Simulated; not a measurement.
# Simulated STM of 1T-CoCl2, 2 layers, AB, part 3 of 3

Wanted: filled- and empty-state images of 1T-CoCl2, 2 layers, AB.

Plane-wave DFT, r2SCAN-D4, built-in PAW (the session's first sound run).

So far. Step 2 (Relaxing the slab): The lattice constant a goes from 3.540 to 3.535 Å.

## Step 3: Band densities for the images (continued)

Level of this step: plane-wave DFT, r2SCAN-D4, built-in PAW; Tersoff-Hamann images.

Density over a1 and a2. Constant height 4.5 Å over the top atom, sample bias +0.8 V, tip polarisation 0.4 along the up spin.

Ten even steps from '_' (1.19 × 1e-10 e/Å³) to '@' (9.88 × 1e-10 e/Å³):
```
______....::::--==++++**********++++==--::::....______
______..::::--==++++****####****++++==--::::..________
__....::::--==++****##########****++==--::::....______
....::::--==++**####%%%%%%%%####**++==--::::....______
..::::--==++**####%%%%%%%%%%####**++==--::::..........
::::--==++**##%%%%@@@@@@@@%%%%##**++==--::::..........
----==++**##%%%%@@@@@@@@@@%%%%##**++==----::::....::::
--==++**####%%@@@@@@@@@@@@%%####**++==----::::::::::--
==++++**##%%@@@@@@@@@@@@@@%%##**++++==----::::::::----
==++**##%%%%@@@@@@@@@@@@%%%%##**++====----::::::----==
++****##%%%%@@@@@@@@@@%%%%##****++====------------====
++**####%%%%@@@@@@@@%%%%####**++++====----------====++
++**####%%%%%%%%%%%%%%####**++++====------------====++
++****######%%%%######****++++======----------======++
++******##########******++++========--------========++
++++++************++++++++========----------========++
==++++++++++++++++++============------------==========
==========================----------------------======
------------------------------------------------------
--::::::::::::----------------------------------------
::::::::::::::::::::::------------------------::::::::
..............::::::::--------======--------::::::::..
....__..........::::::------========------::::::......
__________......::::----==============----::::......__
__________....::::----================----::::....____
__________....::----====++++++++++====----::....______
________....::----====++++++++++++====----::....______
```
Columns: a1 from 0 to 0.963; rows upwards: a2 from 0 to 0.963.

Table of local density of states 4 A over the top atom by energy, zero at the Fermi level of the run, which the smearing sets inside the gap; values in e/(Å³ eV):

| energy (eV) | mean over the cell | over Cl (atom 6) | over Co (atom 5) |
| --- | --- | --- | --- |
| -2.90 | 1.4e-6 | 2.1e-6 | 1.0e-6 |
| -2.70 | 1.2e-6 | 2.0e-6 | 8.8e-7 |
| -2.30 | 1.2e-6 | 1.5e-6 | 9.4e-7 |
| -2.10 | 0 | 0 | 0 |
| -1.70 | 1.9e-6 | 2.4e-6 | 1.6e-6 |
| -1.50 | 1.2e-6 | 2.3e-6 | 7.8e-7 |
| -1.30 | 3.0e-7 | 3.5e-7 | 2.4e-7 |
| -0.90 | 7.4e-8 | 7.4e-8 | 2.4e-8 |
| -0.70 | 6.1e-10 | 2.3e-10 | 3.2e-11 |
| -0.50 | 0 | 0 | 0 |
| -0.10 | 0 | 0 | 0 |
| 0.10 | 0 | 0 | 0 |
| 0.50 | 0 | 0 | 0 |
| 0.70 | 9.8e-9 | 9.4e-9 | 1.9e-8 |
| 0.90 | 1.7e-6 | 2.3e-6 | 1.3e-6 |
| 1.30 | 0 | 0 | 0 |
| 1.50 | 0 | 0 | 0 |
| 1.70 | 6.6e-7 | 6.8e-7 | 3.5e-7 |
| 2.10 | 3.6e-6 | 5.1e-6 | 3.4e-6 |
| 2.30 | 3.1e-8 | 6.8e-8 | 2.6e-8 |
| 2.70 | 0 | 0 | 0 |
| 2.90 | 0 | 0 | 0 |

Table of spin polarisation of the vacuum states at 4 A by energy, zero at the Fermi level of the run, which the smearing sets inside the gap:

```csv
energy (eV),mean over the cell,over Cl (atom 6),over Co (atom 5)
-2.90,-0.136,-0.0106,-0.260
-2.70,0.284,0.313,0.259
-2.30,0.249,0.188,0.361
-2.10,-,-,-
-1.70,-0.972,-0.968,-0.974
-1.50,-0.981,-0.987,-0.976
-1.30,-0.0934,-0.141,-0.0217
-0.90,0.973,0.950,0.969
-0.70,0.931,0.678,0.455
-0.50,-,-,-
-0.10,-,-,-
0.10,-,-,-
0.50,-,-,-
0.70,0.994,0.998,0.998
0.90,0.996,0.997,0.995
1.30,-,-,-
1.50,-,-,-
1.70,0.997,0.996,0.997
2.10,0.995,0.996,0.995
2.30,0.994,0.994,0.994
2.70,-,-,-
2.90,-,-,-
```

States from -0.8 to 0 eV. Table of planar mean of the window's density by height over the top atom:

| height over the top atom (Å) | planar mean of the window's density (e/Å³) |
| --- | --- |
| 1.50 | 3.6e-6 |
| 1.75 | 1.3e-6 |
| 2.00 | 4.6e-7 |
| 2.25 | 1.6e-7 |
| 2.50 | 5.7e-8 |
| 2.75 | 2.0e-8 |
| 3.00 | 7.1e-9 |
| 3.25 | 2.5e-9 |
| 3.50 | 9.1e-10 |
| 3.75 | 3.3e-10 |
| 4.00 | 1.2e-10 |
| 4.25 | 4.5e-11 |
| 4.50 | 1.7e-11 |
| 4.75 | 6.5e-12 |
| 5.00 | 2.5e-12 |
| 5.25 | 9.8e-13 |
| 5.50 | 3.9e-13 |
| 5.75 | 1.6e-13 |
| 6.00 | 6.3e-14 |
| 6.25 | 2.6e-14 |
| 6.50 | 1.1e-14 |
| 6.75 | 4.5e-15 |
| 7.00 | 1.9e-15 |

Projected DOS per atom over height of the atomic layer and energy from the Fermi level. Layers: Cl Co Cl Cl Co Cl from below.

Ten even steps from '0' (0.00 states/eV) to '9' (2.90 states/eV), each cell a mean:
```
000000
000000
000000
000000
080080
050050
000000
080080
000000
000000
000000
050050
191191
353353
000000
252252
373373
323323
747747
545545
111111
343343
```
Columns: height of the atomic layer (Å) from 8.5 to 16.9 (not evenly spaced); rows upwards: energy from the Fermi level (eV) from -4.97 to 3.92.

Spin density in the ca plane at fractional y = 0.000, with atoms of Co and Cl within 0.2 Å of it.

Ten even steps from '0' (-0.07 × 1e0 e/Å³) to '9' (8.28 × 1e0 e/Å³), each cell a mean:
```
00000000000000000000000251000000000000000000
00000000000000000000000000000000000000000000
00000000000000000000000000000000000000000000
00000000000000000000000000000000000000000000
00000000000000000000000000000000000000000000
00000000000000000000000000000000000000000000
00000000000000000000000000000000000000000000
00000000000000000000000010000000000000000000
00000000000000000000000493000000000000000000
```
Columns run along c (16.0 Å, from fractional 0.05 to 0.68 of the cell), rows up along a (3.5 Å). Atoms in or near the plane, at fractional coordinates: Co at (0.39, 0.00), Cl at (0.56, 0.00).

Band density in the ca plane at fractional y = 0.000, with atoms of Co and Cl within 0.2 Å of it.

Ten steps, logarithmic in the rise over the least value, from '0' (0.00 Å⁻³) to '9' (0.21 Å⁻³), each cell a mean:
```
00000000000000000000001685100000000000000000
00000000000000000000001343100000000000000000
00000000000000000000000111000000000000000000
00000000000000000000000000000000000000011000
00000000000000000000000000000000000000111000
00000000000000000000000000000000000000010000
00000000000000000000000222000000000000000000
00000000000000000000002564100000000010000000
00000000000000000000000796000000000000000000
```
Columns run along c (16.0 Å, from fractional 0.05 to 0.68 of the cell), rows up along a (3.5 Å). Atoms in or near the plane, at fractional coordinates: Co at (0.39, 0.00), Cl at (0.56, 0.00).

Band density in the ca plane at fractional y = 0.000, with atoms of Co and Cl within 0.2 Å of it.

Ten steps, logarithmic in the rise over the least value, from '0' (0.0 Å⁻³) to '9' (7.4 Å⁻³), each cell a mean:
```
00000000000000000000002686100000001222200000
00000000000000000000001333100000001122100000
00000000000000000000000000000000000000000000
00000000000000000000100000000000000000010000
00000000000000000000100000011000000000010000
00000000000000000000000000000000000000000000
00000000000000000000000111000000000111000000
00000000000000000000002564200000001222100000
00000000000000000000001796000000001212210000
```
Columns run along c (16.0 Å, from fractional 0.05 to 0.68 of the cell), rows up along a (3.5 Å). Atoms in or near the plane, at fractional coordinates: Co at (0.39, 0.00), Cl at (0.56, 0.00).

Over the biases and setpoints the corrugation runs from 0.048 to 1.3 Å.

## Step 4: The same run with other settings

A run with a changed input: it repeats the earlier run that gave the images with kpoints.mp_grid.grid from [18, 18, 1] to [5, 5, 1]; its output block differs too.

Input file input.yaml:

```yaml
crystal:
  lattice:
    - [3.535223112, 0.0, 0.0]
    - [-1.767611556, 3.061593023, 0.0]
    - [0.0, 0.0, 25.4170120077]
  atoms:
    - { symbol: Cl, position: [0.6666666667, 0.3333333333, 0.3344216857], spin: 0.14 }
    - { symbol: Co, position: [0.0, 0.0, 0.3865146071], spin: 2.6 }
    - { symbol: Cl, position: [0.3333333333, 0.6666666667, 0.4384772833], spin: 0.14 }
    - { symbol: Cl, position: [0.0, 0.0, 0.5615227169], spin: -0.14 }
    - { symbol: Co, position: [0.3333333333, 0.6666666667, 0.6134853927], spin: -2.6 }
    - { symbol: Cl, position: [0.6666666667, 0.3333333333, 0.6655783143], spin: -0.14 }
magnetization:
  spin_polarized: true
kpoints:
  mp_grid: { grid: [5, 5, 1] }
hamiltonian:
  xc: r2scan
  dispersion: d4
scf:
  occupations: { method: fermi_dirac, width: 0.05 }
  convergence: { dr2_threshold: 1.0e-09 }
  n_extra_bands: 13
efield:
  axis: 3
  dipole_correction: true
  ramp_position: 0.97
  ramp_width: 0.06
output:
  band_densities: [{ e_range: [-2.0, 0] }, { e_range: [0, 2.0] }]
  write_potential: true
  write_density: true
  volumetric_format: npy
```

Started as:

```
> dft run input.yaml --threads 4 --pin off --max-ram 6144MiB --backend cpu --events-out ev --progress --plain --runs-dir out
```

Numbers of over 12 decimals in the logs are rounded to 6 here.

The log of the run:

```text
[...]
Crystal: 6 atoms, lattice volume = 275.099 Å³
Basis set: ecut = 500 eV, 7017 PW (Γ), exchange–correlation on 108×108×768 points (64 copies of the dense FFT grid, shifted against one another)
Bands: 44, of which v1, the nominal top of the filled ones, is band 31 counted from 1 (30 counted from 0)
Symmetry: 6 space group operations
k-points: 5 of 25 (time reversal used)
[...]
Starting moments: Σ|m| = 5.76 μB on 6 of 6 sites
[...]
SCF iter  18: F=-14603.728626 eV  HF=-14603.728626 eV  |F-HF|=8.73e-11  |Δ(HF+E_count)|=   1.40e-9  Δρ=9.86e-8 (↑9.76e-8 ↓9.86e-8)  dr2=1.87e-11  dr2_τ=1.22e-12  dr2_m=1.66e-11  M=-0.000 μB ∫|m|=6.092 μB  ethr=1.00e-12  p=-0.000 e·Å  D=-3.22e-8 V/Å  ΔV_dip=0.00 eV  dr2_dipole=1.19e-14  V_vac-E_F(+/−)=6.11/6.11 eV  ⟨swp⟩=4.3  Hψ=1253  notcnv=0
SCF 1 converged in 18 iterations: F = -14603.728626 eV  dr2 = 1.87e-11
[...]
Symmetry: 2 space group operations
k-points: 9 of 25 (time reversal used)
[...]
SCF iter   1: F=—  HF=-14603.728626 eV  |F-HF|=—  |Δ(HF+E_count)|=         —  Δρ=1.65e-7 (↑1.64e-7 ↓1.65e-7)  dr2=6.30e-11  dr2_τ=3.60e-12  dr2_m=3.82e-11  M=-0.000 μB ∫|m|=6.092 μB  ethr=1.00e-12  p=-0.000 e·Å  D=-3.22e-8 V/Å  ΔV_dip=0.00 eV  dr2_dipole=1.32e-14  V_vac-E_F(+/−)=6.11/6.11 eV  ⟨swp⟩=1.7  Hψ=3208  notcnv=0
[...]
SCF converged after 18 iterations
[...]
Magnetization: -0.0000 μB (31.0000 up, 31.0000 down)
Absolute magnetization: 6.0871 μB (∫|ρ↑−ρ↓|, with the PAW one-centre terms)
[...]
Per-site moments (μB) at R_I (Å): [(0.141831, 1.003574), (2.603947, 1.002831), (0.140917, 1.002831), (-0.140917, 1.002831), (-2.603947, 1.002831), (-0.141831, 1.003574)]
Free energy (F): -14603.728626 eV
[...]
Internal energy: -14603.728626 eV  (E = F + TS)
E sigma→0 (E₀):  -14603.728626 eV
Entropy (-TS):   -0.000000 eV (-0.000 meV/atom)
Fermi energy:    -0.778905 eV
Dipole field:    D = 0.000000 V/Å  (p = 0.000000 e·Å, saw-weighted, corrected)
Work function:   Φ+ = 6.1107 eV   Φ− = 6.1107 eV
[...]
--- Band table (eV; the first three rows and the last of 10) ---
  k-point 0 ↑: bands = [... 27 lower, -2.2732, -2.2732, -1.9064, -1.9064, 0.0937, 1.3895, 1.3895, 3.7050, ... 9 higher]
  k-point 1 ↑: bands = [... 27 lower, -2.5714, -2.0986, -2.0474, -1.8672, 0.1889, 1.1016, 1.2670, 4.8180, ... 9 higher]
  k-point 2 ↑: bands = [... 27 lower, -2.3428, -2.0786, -1.9730, -1.5901, 0.1053, 1.1716, 1.3467, 4.2556, ... 9 higher]
  k-point 4 ↓: bands = [... 27 lower, -2.3386, -2.3090, -1.7645, -1.6058, 0.0158, 1.0367, 1.3177, 4.8467, ... 9 higher]
--- Band densities, each state counted as filled ---
  window                                       electrons  max residual (eV)  cut levels
  e_range: [-2, 0]                   4.000000 + 4.000000             1.8e-6           0
  e_range: [0, 2]                    1.960000 + 1.960000             4.4e-4           0
```

Run time: 33 s. Hardware: 4 threads of Arm Neoverse V2, shared host; peak memory 1.2 GiB; 2.1 min of CPU time.

| quantity | this run | earlier run | difference |
| --- | --- | --- | --- |
| decay constant at -2 V (Å⁻¹) | 1.595 | 1.597 | -0.0024 |
| corrugation at -2 V, setpoint from 3 Å (Å) | 0.3484 | 0.3558 | -0.0074 |
| corrugation at -2 V, setpoint from 3 Å, polarised tip (Å) | 0.3420 | 0.3488 | -0.0068 |
| decay constant at +2 V (Å⁻¹) | 1.191 | 1.202 | -0.011 |
| corrugation at +2 V, setpoint from 3 Å (Å) | 0.2132 | 0.2049 | 0.0082 |

What moves beyond 0.01 in its unit (for the dipole 0.5 % and 5e-5 e·Å, for corrugations under 0.1 Å a tenth of their size): decay constant at +2 V (-0.0113 Å⁻¹).

The change shows in the results, which are not taken further.

## Step 5: The same run with other settings

Another changed input: it repeats the earlier run that gave the images with kpoints.mp_grid.grid from [18, 18, 1] to [27, 27, 1] and basis.ecutwfc to 18.4 Ry; its output block differs too.

Changes to input.yaml since step 4:

```diff
@@ -15,3 +15,3 @@
 kpoints:
-  mp_grid: { grid: [5, 5, 1] }
+  mp_grid: { grid: [27, 27, 1] }
 hamiltonian:
@@ -33 +33,3 @@
   volumetric_format: npy
+basis:
+  ecutwfc: "18.4 Ry"
```

The log of the run:

```text
Warning: basis.ecutwfc = 250.344753 eV is below the records' recommended 500 eV, and the density's cutoff is lower with it unless basis.ecutrho_ratio is high enough to keep the records' density cutoff: compare with a run at a higher cutoff
[...]
Crystal: 6 atoms, lattice volume = 275.099 Å³
Basis set: ecut = 250.344753 eV, 2495 PW (Γ), exchange–correlation on 80×80×540 points (64 copies of the dense FFT grid, shifted against one another)
Bands: 44, of which v1, the nominal top of the filled ones, is band 31 counted from 1 (30 counted from 0)
Symmetry: 6 space group operations
k-points: 75 of 729 (time reversal used)
[...]
Starting moments: Σ|m| = 5.76 μB on 6 of 6 sites
[...]
SCF iter  18: F=-14595.781192 eV  HF=-14595.781192 eV  |F-HF|=1.82e-8  |Δ(HF+E_count)|=   4.93e-8  Δρ=1.67e-7 (↑1.67e-7 ↓1.54e-7)  dr2=5.60e-11  dr2_τ=2.40e-12  dr2_m=4.42e-11  M=0.000 μB ∫|m|=6.237 μB  ethr=1.00e-12  p=0.000 e·Å  D=4.13e-7 V/Å  ΔV_dip=-0.00 eV  dr2_dipole=4.87e-13  V_vac-E_F(+/−)=6.49/6.49 eV  ⟨swp⟩=13.0  Hψ=35848  notcnv=0
WARN: efield: at this solve's end the planar-averaged density reaches 1.27e-4 e/Å³ inside the ramp window [0.9307, 0.0693] (bound 1e-5 e/Å³), and -1.10e-4 e/Å³ on another of its planes; by the running means of the window's planes the mean density over a ramp is at most 2.44e-5 e/Å³, which is held to the bound (the quickstart, § The vacuum guard, A window that rings); the window's nearer edge stands 6.74 Å from this s [...]
SCF 1 converged in 18 iterations: F = -14595.781192 eV  dr2 = 5.60e-11
[...]
Symmetry: 2 space group operations
k-points: 196 of 729 (time reversal used)
[...]
SCF iter   1: F=—  HF=-14595.781192 eV  |F-HF|=—  |Δ(HF+E_count)|=         —  Δρ=2.33e-7 (↑2.33e-7 ↓2.23e-7)  dr2=8.80e-11  dr2_τ=3.34e-12  dr2_m=7.79e-11  M=0.000 μB ∫|m|=6.237 μB  ethr=1.00e-12  p=0.000 e·Å  D=4.13e-7 V/Å  ΔV_dip=-0.00 eV  dr2_dipole=4.85e-13  V_vac-E_F(+/−)=6.49/6.49 eV  ⟨swp⟩=1.0  Hψ=67353  notcnv=0
[...]
SCF converged after 18 iterations
Magnetization: 0.0000 μB (31.0000 up, 31.0000 down)
Absolute magnetization: 6.2277 μB (∫|ρ↑−ρ↓|, with the PAW one-centre terms)
[...]
Per-site moments (μB) at R_I (Å): [(0.156698, 1.003574), (2.583603, 1.002831), (0.155387, 1.002831), (-0.155387, 1.002831), (-2.583603, 1.002831), (-0.156698, 1.003574)]
Free energy (F): -14595.781192 eV
[...]
Internal energy: -14595.781192 eV  (E = F + TS)
E sigma→0 (E₀):  -14595.781192 eV
Entropy (-TS):   -0.000000 eV (-0.000 meV/atom)
Fermi energy:    -1.161625 eV
Dipole field:    D = -0.000000 V/Å  (p = -0.000001 e·Å, saw-weighted, corrected)
Work function:   Φ+ = 6.4920 eV   Φ− = 6.4924 eV
[...]
Vacuum region:   at the solve's end the planar-averaged density reaches 1.27e-4 e/Å³ inside the ramp window [0.9307, 0.0693] (bound 1e-5 e/Å³), and -1.10e-4 e/Å³ on another of its planes; by the running means of the window's planes the mean density over a ramp is at most 2.44e-5 e/Å³, which is held to the bound (the quickstart, § The vacuum guard, A window that rings)
[...]
--- Band table (eV; the first three rows and the last of 150) ---
  k-point 0 ↑: bands = [... 27 lower, -2.6712, -2.6712, -2.1460, -2.1460, -0.3144, 0.9267, 0.9267, 3.7700, ... 9 higher]
  k-point 1 ↑: bands = [... 27 lower, -2.6367, -2.6301, -2.1844, -2.1527, -0.3064, 0.9057, 0.9233, 3.8260, ... 9 higher]
  k-point 2 ↑: bands = [... 27 lower, -2.5649, -2.5307, -2.2948, -2.1691, -0.2862, 0.8506, 0.9164, 3.9855, ... 9 higher]
  k-point 74 ↓: bands = [... 27 lower, -2.6492, -2.6474, -2.0305, -2.0297, -0.4264, 0.6608, 0.6614, 5.3499, ... 9 higher]
--- Band densities, each state counted as filled ---
  window                                       electrons  max residual (eV)  cut levels
  e_range: [-2, 0]                   4.002743 + 4.002743             1.4e-6           0
  e_range: [0, 2]                    2.684499 + 2.684499             9.1e-5           0
```

The job ended after 2 min (4 threads; peak memory 2.9 GiB).

```
                                                 quantity  this run  earlier run  difference
                             decay constant at -2 V (Å⁻¹)     1.591        1.597     -0.0063
               corrugation at -2 V, setpoint from 3 Å (Å)    0.3665       0.3558       0.011
corrugation at -2 V, setpoint from 3 Å, polarised tip (Å)    0.3584       0.3488      0.0096
                             decay constant at +2 V (Å⁻¹)     1.233        1.202       0.030
               corrugation at +2 V, setpoint from 3 Å (Å)    0.2414       0.2049       0.036
```

What moves beyond 0.01 in its unit (for the dipole 0.5 % and 5e-5 e·Å, for corrugations under 0.1 Å a tenth of their size): corrugation at +2 V, setpoint from 3 Å (+0.0364 Å), decay constant at +2 V (+0.03 Å⁻¹) and corrugation at -2 V, setpoint from 3 Å (+0.0107 Å).

With this change the program also warns of density in the ramp of the sawtooth; these numbers are not the system's.

## Step 6: Outcome

```yaml
filled_states_sample_bias_minus_0p8_v_setpoint_the_mean_density_at_3_a: corrugation 1.3 Å, highest 1.0 Å off the nearest upper atom (Cl)
filled_states_sample_bias_minus_0p8_v_setpoint_the_mean_density_at_4p5_a: corrugation 1.1 Å, highest 1.6 Å off the nearest upper atom (Cl)
filled_states_sample_bias_minus_2_v_setpoint_the_mean_density_at_3_a: corrugation 0.36 Å, highest over Cl
filled_states_sample_bias_minus_2_v_setpoint_the_mean_density_at_4p5_a: corrugation 0.16 Å, highest over Cl
filled_states_sample_bias_minus_3_v_setpoint_the_mean_density_at_3_a: corrugation 0.39 Å, highest over Cl
filled_states_sample_bias_minus_3_v_setpoint_the_mean_density_at_4p5_a: corrugation 0.15 Å, highest over Cl
empty_states_sample_bias_plus_0p8_v_setpoint_the_mean_density_at_3_a: corrugation 1.2 Å, highest over Co
empty_states_sample_bias_plus_0p8_v_setpoint_the_mean_density_at_4p5_a: corrugation 0.69 Å, highest over Co
empty_states_sample_bias_plus_2_v_setpoint_the_mean_density_at_3_a: corrugation 0.20 Å, highest over Cl
empty_states_sample_bias_plus_2_v_setpoint_the_mean_density_at_4p5_a: corrugation 0.048 Å, highest over Cl
empty_states_sample_bias_plus_3_v_setpoint_the_mean_density_at_3_a: corrugation 0.24 Å, highest over Cl
empty_states_sample_bias_plus_3_v_setpoint_the_mean_density_at_4p5_a: corrugation 0.072 Å, highest over Cl
```

**Reading.** The bright spots lie over a point to the side of Cl or, by bias and height, over a site between the upper atoms or, by bias and height, over Cl in the filled states and over Co or, by bias and height, over Cl in the empty states, with corrugations from 0.048 to 1.3 Å. Between 3 and 5 Å the density falls as exp(−2κz) with κ from 1.20 to 1.99 Å⁻¹, so the current drops by a factor of 11 to 54 per ångström. A spin-polarised tip changes the corrugation; over all biases run the largest change is from 1.1 to 1.3 Å. Biases count from the Fermi level of the run, which lies in the gap, so windows that don't reach a band edge give no image. The Tersoff-Hamann model takes an s-wave tip and leaves out forces between tip and sample. The magnetic order is the one reached from the typed start; other orders were not compared.

[Logs are printed without paths, hosts, clocks, repeated set-up lines and the standing remarks that a program may print on its own settings, such as how far it seeks lower states.]

[Hosts, paths, dates, database ids (printed as entryN), source tags and the programs' standing remarks are cut or masked in the printed files.]
